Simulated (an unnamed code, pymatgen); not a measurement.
**ZnGe3P4, a series: vacancies on the Ge site 2**

Space group I-42m (no. 121), a = 5.8483 Å, c = 9.9170 Å.

```
site  atom       x       y       z
  4d    Ge       0     1/2     1/4
  2b    Ge     1/2     1/2       0
  2a    Zn       0       0       0
  8i     P  0.2518  0.2518  0.1265
```

The structure is made up (other elements in a known structure type) and was relaxed with DFT (PBE) in that symmetry; it need not be stable.

The pattern is calculated, not measured: kinematic powder X-ray diffraction, neutral independent atoms without anomalous dispersion, Lorentz-polarisation factor of an unpolarised beam without monochromator (pymatgen; no thermal factor).

Radiation: X-rays of λ = 0.5 Å; lines of intensity 0.1 or more. Sites are counted in the order of the table. The series: vacancies on the Ge site 2. At x = 0.3 the mixed sites hold 0.7 Ge (multiplicity 2), and the other members scale with x.

The cell is held, so positions stay and only intensities move (strongest line of each pattern = 100).

| 2θ (°) | hkl | x = 0 | 0.02 | 0.3 |
| --- | --- | --- | --- | --- |
| 5.69 | 101 | <0.1 | <0.1 | 1.0 |
| 5.78 | 002 | <0.1 | <0.1 | 0.7 |
| 6.93 | 110 | <0.1 | <0.1 | 0.7 |
| 9.03 | 112 | 100.0 | 100.0 | 100.0 |
| 9.81 | 200 | 11.6 | 11.5 | 10.0 |
| 9.97 | 103 | <0.1 | <0.1 | 0.3 |
| 11.35 | 211 | <0.1 | <0.1 | 0.5 |
| 11.39 | 202 | <0.1 | <0.1 | 0.3 |
| 11.57 | 004 | 4.0 | 3.9 | 3.4 |
| 13.50 | 114 | <0.1 | <0.1 | 0.3 |
| 13.89 | 220 | 27.1 | 27.1 | 27.6 |
| 14.00 | 213 | <0.1 | <0.1 | 0.2 |
| 15.02 | 301 | <0.1 | <0.1 | 0.1 |
| 15.05 | 222 | <0.1 | <0.1 | 0.2 |
| 15.19 | 204 | 42.0 | 42.0 | 42.8 |

Among lines that reach an intensity of 2 and stay in both lists, at x = 0.3 200 falls most (11.6 to 10.0). Each list is scaled to its own strongest line, so a change of that line moves all others; ratios of lines are what counts.

The same ends with neutrons of λ = 1.909 Å (no thermal factor), 2θ from 0° to 70°, the lines of either list (24 at most); a dash means under 0.1:

| 2θ (°) | hkl | x = 0 | 0.3 |
| --- | --- | --- | --- |
| 21.84 | 101 | 1.3 | - |
| 22.20 | 002 | 0.4 | 1.4 |
| 26.69 | 110 | 0.4 | 1.7 |
| 34.98 | 112 | 100.0 | 100.0 |
| 38.10 | 200 | 3.0 | 1.9 |
| 38.74 | 103 | 0.3 | - |
| 44.35 | 211 | 0.6 | - |
| 44.54 | 202 | 0.2 | 1.1 |
| 45.29 | 004 | 1.1 | 0.7 |
| 53.34 | 114 | 0.2 | 1.0 |
| 54.98 | 220 | 44.0 | 44.6 |
| 55.47 | 213 | 0.5 | - |
| 59.87 | 301 | 0.1 | - |
| 60.02 | 222 | 0.2 | 1.0 |
| 60.63 | 204 | 75.5 | 76.6 |
| 61.08 | 105 | 0.2 | - |
| 62.14 | 310 | 0.2 | 0.8 |
| 66.85 | 312 | 68.0 | 68.0 |
| 69.28 | 303 | 0.2 | - |

Wall times in the study that this comes from, which may hold more runs than are used here (ZnGe3P4), all on 4 threads of AMD EPYC 7R13 (Zen 3), shared host:

| program | run | level | atoms | k-mesh | cutoff | runs | wall time |
| --- | --- | --- | --- | --- | --- | --- | --- |
| pymatgen | X-ray powder pattern | – | – | – | – | 4 | 2.5 to 3.2 s each |
| pymatgen | neutron powder pattern | – | – | – | – | 2 | 2.6 s each |
| unnamed code | cell relaxation | PBE | 8 | 7×7×7 | 420 eV | 1 | 1.8 min |

[Logs are printed without paths, hosts, clocks, repeated set-up lines and the standing remarks that a program may print on its own settings, such as how far it seeks lower states.]

[A formula made up here can match a known compound.]
